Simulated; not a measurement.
Entries from a set of simulations; values are calculated unless marked as measured.

Random alloy of the zinc-blende GaP-InP line, x = 0.875 (64 atoms): from LDA to hybrid functionals. The cell holds 64 atoms: 28 In, 32 P and 4 Ga. Cell: a = 11.807 Å, b = 11.807 Å, c = 11.807 Å, α = 90.0°, β = 90.0°, γ = 90.0°. It derives from GaP (zinc-blende GaP-InP) and InP, repeated 2×2×2. zinc-blende GaP-InP: 64 atoms, 28 of 32 Ga sites given to In at random, cell and internal coordinates interpolated linearly between the end members (Vegard's rule); not relaxed, displaced by a Gaussian of 0.02 A. Lattice constants are starting values near those of PBE. The calculation used Kohn-Sham DFT, PBE, PAW (set soft_2), plane waves (and 6 further levels or steps), with cutoff 420 eV, 1×1×1 k-mesh, Fermi-Dirac occupations, smearing width 0.05 eV, threads 4, repeats 1×1×1, PAW set soft 2 in one of its runs. The free energy per atom is -3063.5066 eV/atom. The density is 4.524 g/cm³ and the pressure is 0.5083 GPa. The r.m.s. force component is 0.3554 eV/Å. The spacing of highest filled and lowest empty level is 0.4707 eV and the wall time of the 8 DFT runs is 15 min. It took 9 runs, 15 min in all on 4 threads of AMD EPYC 9B14 (Zen 4), shared host (the runs of this entry). In order of size, the gap is 0.378 eV (PBEsol), 0.471 eV (PBE), 0.901 eV (r2SCAN), 1.29 eV (HSE06), 1.52 eV (B3LYP) and 1.95 eV (PBE0). Not ranked, for another mesh or no clear gap: functional LDA. Among the changes of functional, dispersion, potentials or spin set against this reference, functional LDA moves the forces most, by 29 meV/Å r.m.s. (8.2 %). One k-point samples the zone, so gaps and level spacings can miss the band edges. The geometry was built by rule, was displaced at random and isn't relaxed at this level: its force components are 0.36 eV/Å r.m.s. The host structure and its lattice constant were typed by rule, without a check against the phase diagram.

[Hosts, paths, dates, database ids (printed as entryN), source tags and the programs' standing remarks are cut or masked in the printed files.]
